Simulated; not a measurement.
# A CdBr2/MgBr2 heterostructure: alignment and tunnelling, part 3 of 4

Wanted: offsets, T(E) and decay with thickness for CdBr2/MgBr2. The lead is CdBr2 1T layers and the layer set into it MgBr2 1T layers, on a common net of side 3.83 Å (-4.2 % and +0.0 % against typed lattice constants near PBE's). Layer spacings come from each crystal relaxed along the normal on that net, and the joins take the mean spacing. The first steps treat the bulk crystals alone.

PBE+D3(BJ) DFT, plane waves, PAW files (the session's first sound run).

So far, slowest decay in the lead, at its filling level (Å⁻¹): step 6 (transmission through the layer, stack CdBr2 12 / MgBr2 3 …) 0.229.

## 7. Transmission through the layer, stack CdBr2 12 / MgBr2 6, barrier thickness 12.5 Å

Level of this step: PBE DFT, plane waves, PAW files; ballistic transmission by layer matching, the first crystal as both leads.

System of this step: CdBr2 (12) / MgBr2 (6). The cell holds 18 atoms: 12 Br, 4 Cd and 2 Mg. Its edges and angles: a = 3.830 Å, b = 3.830 Å, c = 38.574 Å, α = 90.0°, β = 90.0°, γ = 120.0°. Regions: 0: CdBr2, 12 atoms (8 Br and 4 Cd); 1: MgBr2, 6 atoms (4 Br and 2 Mg). The structure's axis is c.

A thicker layer on the same net, with the same lead.

The input, input.yaml:

```yaml
crystal:
  lattice:
    - [3.83, 0.0, 0.0]
    - [-1.915, 3.3168772965, 0.0]
    - [0.0, 0.0, 38.5742249846]
  atoms:
    - { symbol: Br, position: [0.3333333333, 0.6666666667, 0.0] }
    - { symbol: Cd, position: [0.0, 0.0, 0.043038705] }
    - { symbol: Br, position: [0.6666666667, 0.3333333333, 0.08607741] }
    - { symbol: Br, position: [0.3333333333, 0.6666666667, 0.1688096661] }
    - { symbol: Cd, position: [0.0, 0.0, 0.2118483712] }
    - { symbol: Br, position: [0.6666666667, 0.3333333333, 0.2548870762] }
    - { symbol: Br, position: [0.3333333333, 0.6666666667, 0.3376193323] }
    - { symbol: Cd, position: [0.0, 0.0, 0.3806580373] }
    - { symbol: Br, position: [0.6666666667, 0.3333333333, 0.4236967423] }
    - { symbol: Br, position: [0.3333333333, 0.6666666667, 0.5064289984] }
    - { symbol: Cd, position: [0.0, 0.0, 0.5494677035] }
    - { symbol: Br, position: [0.6666666667, 0.3333333333, 0.5925064085] }
    - { symbol: Br, position: [0.3333333333, 0.6666666667, 0.6759856686] }
    - { symbol: Mg, position: [0.0, 0.0, 0.7150628704] }
    - { symbol: Br, position: [0.6666666667, 0.3333333333, 0.7541400721] }
    - { symbol: Br, position: [0.3333333333, 0.6666666667, 0.8383663363] }
    - { symbol: Mg, position: [0.0, 0.0, 0.8774435381] }
    - { symbol: Br, position: [0.6666666667, 0.3333333333, 0.9165207399] }
kpoints:
  mp_grid: { grid: [8, 8, 1] }
scf:
  occupations: { method: fixed }
  max_iter: 120
hamiltonian:
  xc: pbe
output:
  eigenvalues: true
  dos: { projected: true, e_range: [-5, 7], de: 0.05 }
  transmission:
    leads: [[4, 7]]
    kpoints: [[0.0, 0.0]]
    e_range: [-1.5, 4.8]
    de: 0.08
  write_potential: true
  write_density: true
  volumetric_format: npy
  elf: true
checkpoint:
  write: b6.run
  compress: false
  write_wavefunctions: false
```

Command:

```sh
$ dft run input.yaml --threads 4 --pin off --max-ram 10240MiB --backend cpu --events-out ev --progress --plain --runs-dir out
```

Numbers of over 12 decimals in the logs are rounded to 6 here.

Output:

```text
[...]
Crystal: 18 atoms, lattice volume = 490.033 Å³
Basis set: ecut = 420 eV, 9561 PW (Γ)
Bands: 111, of which v1, the nominal top of the filled ones, is band 92 counted from 1 (91 counted from 0)
Symmetry: 12 space group operations
[...]
k-points: 10 of 64
[...]
SCF iter   1: F=—  HF=-70282.556773 eV  |F-HF|=—  |Δ(HF+E_count)|=         —  Δρ=5.32e-4  dr2=1.28e-2  ethr=1.77e-3  ⟨swp⟩=5.5  Hψ=3748  notcnv=0  defer=162
[...]
SCF iter   7: F=-70282.554066 eV  HF=-70282.554066 eV  |F-HF|=2.91e-9  |Δ(HF+E_count)|=   9.59e-8  Δρ=2.71e-6  dr2=5.99e-8  ethr=5.43e-11  ⟨swp⟩=24.9  Hψ=6918  notcnv=0
SCF 1 converged in 7 iterations: F = -70282.554066 eV  dr2 = 5.99e-8
[...]
transmission: 11 of 70 steps passed
transmission: 15 of 70 steps passed
[...]
transmission: 70 of 70 steps passed
SCF converged after 7 iterations
Free energy (F): -70282.554066 eV
[...]
Internal energy: -70282.554066 eV  (E = F + TS)
E sigma→0 (E₀):  -70282.554066 eV
Fermi energy:    4.320157 eV
[...]
--- Band table (eV; the first three rows and the last of 10) ---
  k-point 0: bands = [... 88 lower, 4.2934, 4.2934, 4.3202, 4.3202, 7.2396, 7.5521, 7.9022, 8.2996, ... 15 higher]
  k-point 1: bands = [... 88 lower, 4.1595, 4.2028, 4.2488, 4.2822, 7.8285, 8.0321, 8.2839, 8.5253, ... 15 higher]
  k-point 2: bands = [... 88 lower, 4.0359, 4.0938, 4.1564, 4.2017, 8.3076, 8.4190, 8.5676, 8.6982, ... 15 higher]
  k-point 9: bands = [... 88 lower, 3.6798, 3.7051, 3.7879, 3.8531, 8.2274, 8.3396, 8.4812, 8.6015, ... 15 higher]
--- Transmission ---
  basis      : 109 plane waves across, 70 finite elements along
  points     : 1, as listed
[...]
channels       : 0.000000e0 a spin
[...]
slowest decay  : 0.2293 /Å at (0.0000, 0.0000)
  junction   : crystal 0 to crystal 0, 11.43 to 43.49 Å
    transmission   : 0.000000e0 a spin
[...]
```

Wall time 11 s (4 threads of Intel Xeon Platinum 8488C (Sapphire Rapids), shared host); peak memory 1.5 GiB.

Numbers from this step:

```yaml
free_energy: -70282.5541 eV
fermi_energy: 4.320 eV
gap_on_the_k_mesh: 2.919 eV
potential_step_in_the_lower_lead: 3.5 meV
```

One spin. Transmission, mean over the listed wavevectors against energy, zero at the highest filled level on the SCF mesh:

energy (eV), transmission, mean over the listed wavevectors and a bar:
```
    -1.50      0.677 ####################
    -1.26      0.844 #########################
    -1.10      0.932 ############################
    -0.86      0.996 ##############################
    -0.62      0.000 
    -0.46      0.852 ##########################
    -0.22      0.000 
     0.02      0.000 
     0.26      0.000 
     0.42      0.000 
     0.66      0.000 
     0.90      0.000 
     1.06      0.000 
     1.30      0.000 
     1.54      0.000 
     1.70      0.000 
     1.94      0.000 
     2.18      0.000 
     2.34      0.000 
     2.58      0.000 
     2.82      0.000 
     2.98      0.005 
     3.22      0.013 
     3.46      0.020 #
     3.70      0.026 #
     3.86      0.028 #
     4.10      0.011 
     4.34      0.000 
     4.50      0.000 
     4.74      0.000
```

Projected DOS an atom over height of the atomic layer and energy from the Fermi level. Layers: Cd Br Br Cd Br Br Cd Br Br Cd Br Br Mg Br Br Mg Br Br; projections on atoms miss part of the total, and the computed bands can run out at the top of the range; a column is the mean of 2 neighbouring layers, the last of those left over.

Values in states/eV, 22 rows by 9 columns, each cell a mean:
```
0.02 0.02 0.02 0.02 0.02 0.03 0.05 0.05 0.03
0.02 0.03 0.03 0.03 0.02 0.04 0.15 0.15 0.04
0.01 0.01 0.01 0.01 0.01 0.16 0.84 0.84 0.16
0.00 0.00 0.00 0.00 0.00 0.04 0.23 0.23 0.04
0.12 0.23 0.12 0.23 0.12 0.03 0.01 0.01 0.03
1.14 1.01 0.49 1.01 1.14 0.28 0.01 0.01 0.28
0.10 0.13 0.06 0.13 0.10 0.03 0.00 0.00 0.03
0.00 0.00 0.00 0.00 0.00 0.00 0.00 0.00 0.00
0.00 0.00 0.00 0.00 0.00 0.00 0.00 0.00 0.00
0.00 0.00 0.00 0.00 0.00 0.00 0.00 0.00 0.00
0.00 0.00 0.00 0.00 0.00 0.00 0.00 0.00 0.00
0.00 0.00 0.00 0.00 0.00 0.00 0.00 0.00 0.00
0.06 0.06 0.11 0.06 0.06 0.05 0.00 0.00 0.05
1.43 1.39 2.52 1.39 1.43 1.66 0.33 0.33 1.66
0.82 0.87 1.68 0.87 0.82 2.29 1.55 1.55 2.29
0.86 0.83 1.60 0.83 0.86 1.83 0.99 0.99 1.83
0.80 0.80 1.55 0.80 0.80 1.52 0.78 0.78 1.52
0.43 0.42 0.80 0.42 0.43 0.80 0.39 0.39 0.80
0.27 0.25 0.48 0.25 0.27 0.97 0.82 0.82 0.97
1.16 1.19 1.25 1.19 1.16 1.12 0.73 0.73 1.12
0.00 0.00 0.00 0.00 0.00 0.00 0.00 0.00 0.00
0.00 0.00 0.00 0.00 0.00 0.00 0.00 0.00 0.00
```
Columns: height of the atomic layer (Å) from 2.49 to 37.0 (not evenly spaced); rows upwards: energy from the Fermi level (eV) from -4.97 to 6.92.

Electrostatic potential energy in the ca plane at fractional y = 0.000, with atoms of Cd and Mg within 0.2 Å of it. With pseudopotentials it is smooth inside the atoms' cores, unlike the true potential.

Ten even steps from '0' (-34 eV) to '9' (11 eV), each cell a mean:
```
99985312368999999999985000589999999999861003
99987433579999999999987435789999999999875347
99998777889999999999998878899999999999988788
99899999999899999999889999988999999998899999
98889999998889999998889999988899999988899999
98889999998889999998889999988899999988899999
99999888899999999999998888899999999999998888
99998655689999999999988767889999999999987667
99986323468999999999986102689999999999873015
99985211358999999999984000489999999999850002
```
Columns run along c (16.0 Å, from fractional 0.49 to 0.90 of the cell; values clipped at the 3rd and 97th percentile), rows up along a (3.8 Å). Atoms in or near the plane, at fractional coordinates: Cd at (0.55, 0.00), Mg at (0.72, 0.00), Mg at (0.88, 0.00).

Valence density in the ca plane at fractional y = 0.000, with atoms of Cd and Mg within 0.2 Å of it. It is the smooth field of the valence electrons, not physical close to the nuclei.

Ten steps, logarithmic in the rise over the least value, from '0' (0 e/Å³) to '9' (23 e/Å³), each cell a mean:
```
01479862000000000001479862000000000001479862
01246531000000000001246531000000000001256531
11112211110000000011112211110000000111112211
11100011111000001111100011111000001111100011
21100001121100001121100001121100001121100011
11100001111100001111100001111100001111100011
11111111111000000111111111111000000111111111
01124321100000000001134321100000000001134321
01368752000000000001368752000000000001368741
01489973100000000001489963000000000001589962
```
Columns run along c (16.0 Å, from fractional 0.00 to 0.41 of the cell), rows up along a (3.8 Å). Atoms in or near the plane, at fractional coordinates: Cd at (0.04, 0.00), Cd at (0.21, 0.00), Cd at (0.38, 0.00).

ELF in the ca plane at fractional y = 0.000, with atoms of Cd and Mg within 0.2 Å of it. It is the smooth field of the valence electrons, not physical close to the nuclei.

Ten even steps from '0' (0.00) to '9' (0.86), each cell a mean:
```
01368852100000000001368752100000000001368742
11235431111000001111245431111000001111245431
53112212455310024553112212455310024553112112
87411125788620047887411125888620057887311126
98620137899730158998620147899730168998520147
98521136898730158998520136898720158988510137
75211113677520036775211114677510036775211114
32123321233200012332123321233200012332123321
11256642110000000011256641110000000011356641
01369952100000000001379852100000000001479852
```
Columns run along c (16.0 Å, from fractional 0.00 to 0.41 of the cell), rows up along a (3.8 Å). Atoms in or near the plane, at fractional coordinates: Cd at (0.04, 0.00), Cd at (0.21, 0.00), Cd at (0.38, 0.00).

At the listed wavevectors the lead's channels close after -0.06 eV and open again at +2.82 eV (grid energies). At +3.02 eV, 0.2 eV over the upper of these grid energies, the mean transmission is 0.0066, and at -0.26 eV it is 0. In the worse lead the potential repeats within 3.5 meV, which the program lets pass.

## 8. Band offsets

This step: Band offsets by the line-up of averaged potentials, PBE DFT, plane waves, PAW files.

The middles of both crystals in the thickest stack are taken as bulk-like. The averaged potential there ties each bulk run's band edges to one scale.

The input, align.yaml:

```yaml
offset:
  left: { bulk: { run: CdBr2.run }, window: [7.064, 15.756], period: 6.5117 }
  right:
    bulk: { run: MgBr2.run }
    window: [27.627, 33.891]
    period: 6.2637
  interface: { run: b6.run, axis: 3 }
```

Command:

```sh
$ dft align-bands align.yaml -- --threads 4 --pin off
```

Output:

```text
valence offset -0.292 eV, conduction offset +1.241 eV (right less left)
  left: levels by pbe on the potential of pbe; from 7.06 to 15.76 Å its average varies by 0.0000 eV and climbs by +0.0000; the bulk's density to 0.00 %
  right: levels by pbe on the potential of pbe; from 27.63 to 33.89 Å its average varies by 0.0010 eV and climbs by -0.0002; the bulk's density to 0.00 %
  line-up -0.2243 eV
```

Run time: 0.08 s. Hardware: 4 threads.

This step gave:

* valence-band offset: -0.2923 eV
* conduction-band offset: 1.241 eV
* line-up of the mean potentials: -0.2243 eV
* climb of the potential across the left window: 3.90e-7 eV
* climb of the potential across the right window: -1.94e-4 eV

The valence offset is -0.29 eV. Inside the windows the averaged potential varies by 0.001 eV at most, within the program's limit of 0.03 eV. By hand: the valence edge lies +1.199 eV from the mean potential in the first crystal and +1.131 eV in the second, and the means differ by -0.224 eV across the join, so the offset is (+1.131) − (+1.199) + (-0.224) = -0.292 eV.

## 9. The alignment as a diagram

This step: Band alignment, PBE DFT, plane waves, PAW files.

No new run: the edges on one scale.

Band alignment, in eV, zero at the valence edge of the left side:

```
             conduction bottom  valence top
CdBr2 (PBE)               2.80         0.00
MgBr2 (PBE)               4.04        -0.29
```

## 10. Relaxing the interfaces

This step: PBE+D3(BJ) DFT, plane waves, PAW files.

The stack is relaxed at a fixed cell, since the spacings at the joins were only estimated. The total length stays as laid. The atoms in the middle of the lead are held.

Changes to input.yaml since step 7:

```diff
@@ -31,17 +31,8 @@
   xc: pbe
+  dispersion: d3bj
+relax:
+  f_tol: 0.03
+  max_steps: 40
+  constraints: [{ sites: [3, 4, 5, 6, 7, 8] }]
 output:
-  eigenvalues: true
-  dos: { projected: true, e_range: [-5, 7], de: 0.05 }
-  transmission:
-    leads: [[4, 7]]
-    kpoints: [[0.0, 0.0]]
-    e_range: [-1.5, 4.8]
-    de: 0.08
-  write_potential: true
-  write_density: true
-  volumetric_format: npy
-  elf: true
-checkpoint:
-  write: b6.run
-  compress: false
-  write_wavefunctions: false
+  forces: true
```

Command:

```sh
$ dft run input.yaml --threads 4 --pin off --max-ram 10240MiB --backend cpu --events-out ev --progress --plain --runs-dir out
```

Output:

```text
[...]
Crystal: 18 atoms, lattice volume = 490.033 Å³
Basis set: ecut = 420 eV, 9561 PW (Γ), exchange–correlation on 54×54×540 points (8 copies of the dense FFT grid, shifted against one another)
Bands: 111, of which v1, the nominal top of the filled ones, is band 92 counted from 1 (91 counted from 0)
Symmetry: 12 space group operations
[...]
k-points: 10 of 64
[...]
SCF iter   1: F=—  HF=-70287.611705 eV  |F-HF|=—  |Δ(HF+E_count)|=         —  Δρ=5.40e-4  dr2=1.28e-2  ethr=1.77e-3  ⟨swp⟩=5.9  Hψ=3728  notcnv=0  defer=159
[...]
SCF iter   6: F=-70287.610241 eV  HF=-70287.610241 eV  |F-HF|=1.81e-7  |Δ(HF+E_count)|=   1.26e-6  Δρ=7.79e-6  dr2=5.36e-7  ethr=2.50e-9  ⟨swp⟩=2.0  Hψ=3690  notcnv=0
SCF 1 converged in 6 iterations: F = -70287.610241 eV  dr2 = 5.36e-7
[...]
relax step   1: F+E_penalty+E_count = -70287.61024086 eV  Δ(F+E_penalty+E_count) = +0.000e0 eV  max|allowed force component| = 1.704e-3 eV/Å  Δτ_max = 0.0000 Å  (6 SCF iters, dr2 threshold 2.25e-5 eV, accepted)
[...]
SCF iter   3: F=-70287.610241 eV  HF=-70287.610241 eV  |F-HF|=1.98e-8  |Δ(HF+E_count)|=   7.24e-8  Δρ=1.56e-6  dr2=2.41e-8  ethr=5.43e-11  ⟨swp⟩=4.0  Hψ=3542  notcnv=0
SCF 2 converged in 3 iterations: F = -70287.610241 eV  dr2 = 2.41e-8
relax step   2: F+E_penalty+E_count = -70287.61024114 eV  Δ(F+E_penalty+E_count) = -2.785e-7 eV  max|allowed force component| = 1.699e-3 eV/Å  Δτ_max = 0.0000 Å  (3 SCF iters, accepted)
SCF converged after 3 iterations
Free energy (F): -70287.610241 eV
[...]
Internal energy: -70287.610241 eV  (E = F + TS)
E sigma→0 (E₀):  -70287.610241 eV
Fermi energy:    4.320091 eV
[...]
--- Forces (eV/Å), atoms counted from 1 ---
  atom   1  Br     0.00000000    -0.00000000     0.00169892
  atom   2  Cd     0.00000000     0.00000000     0.00045411
  atom   3  Br     0.00000000     0.00000000    -0.00097241
  atom   4  Br     0.00000000    -0.00000000     0.00089400
  atom   5  Cd     0.00000000     0.00000000     0.00003701
  atom   6  Br     0.00000000     0.00000000    -0.00084417
  atom   7  Br     0.00000000    -0.00000000     0.00084417
  atom   8  Cd    -0.00000000    -0.00000000    -0.00003701
  atom   9  Br     0.00000000     0.00000000    -0.00089400
  atom  10  Br    -0.00000000    -0.00000000     0.00097241
  atom  11  Cd     0.00000000    -0.00000000    -0.00045411
  atom  12  Br     0.00000000     0.00000000    -0.00169892
  atom  13  Br    -0.00000000    -0.00000000     0.00097277
  atom  14  Mg     0.00000000     0.00000000    -0.00000046
  atom  15  Br    -0.00000000     0.00000000    -0.00027568
  atom  16  Br     0.00000000    -0.00000000     0.00027568
  atom  17  Mg     0.00000000    -0.00000000     0.00000046
  atom  18  Br    -0.00000000     0.00000000    -0.00097277
  max |Σ_I F_I| component: 1.85e-17 eV/Å
--- Relaxed structure (2 steps of the walk, 2 accepted, 0 SCFs on fresh bases) ---
  F+E_penalty+E_count = -70287.61024114 eV   max|allowed force component| = 1.699e-3 eV/Å
  atoms:
    - { symbol: Br, position: [0.333333, 0.666667, -1.6666677683025495e-11] }
    - { symbol: Cd, position: [0.0, 0.0, 0.043039] }
    - { symbol: Br, position: [0.666667, 0.333333, 0.086077] }
    - { symbol: Br, position: [0.333333, 0.666667, 0.168810] }
    - { symbol: Cd, position: [0.0, 0.0, 0.211848] }
    - { symbol: Br, position: [0.666667, 0.333333, 0.254887] }
    - { symbol: Br, position: [0.333333, 0.666667, 0.337619] }
    - { symbol: Cd, position: [0.0, 0.0, 0.380658] }
    - { symbol: Br, position: [0.666667, 0.333333, 0.423697] }
    - { symbol: Br, position: [0.333333, 0.666667, 0.506429] }
    - { symbol: Cd, position: [0.0, 0.0, 0.549468] }
    - { symbol: Br, position: [0.666667, 0.333333, 0.592506] }
    - { symbol: Br, position: [0.333333, 0.666667, 0.675986] }
    - { symbol: Mg, position: [0.0, 0.0, 0.715063] }
    - { symbol: Br, position: [0.666667, 0.333333, 0.754140] }
    - { symbol: Br, position: [0.333333, 0.666667, 0.838366] }
    - { symbol: Mg, position: [0.0, 0.0, 0.877444] }
    - { symbol: Br, position: [0.666667, 0.333333, 0.916521] }
```

The job ended after 6.8 s (4 threads; peak memory 1.6 GiB; 26 s of CPU time).

Hardly anything moved in the relaxation; the energy changed by under 0.2 meV an atom.

Numbers from this step:

| Quantity | Value |
| --- | --- |
| free energy | -70287.6102 eV |

The largest force component on a free atom ends at 0.0017 eV/Å.

(Continued in part 4 of 4.)

[Logs are printed without paths, hosts, clocks, repeated set-up lines and the standing remarks that a program may print on its own settings, such as how far it seeks lower states.]

[Hosts, paths, dates, database ids (printed as entryN), source tags and the programs' standing remarks are cut or masked in the printed files.]
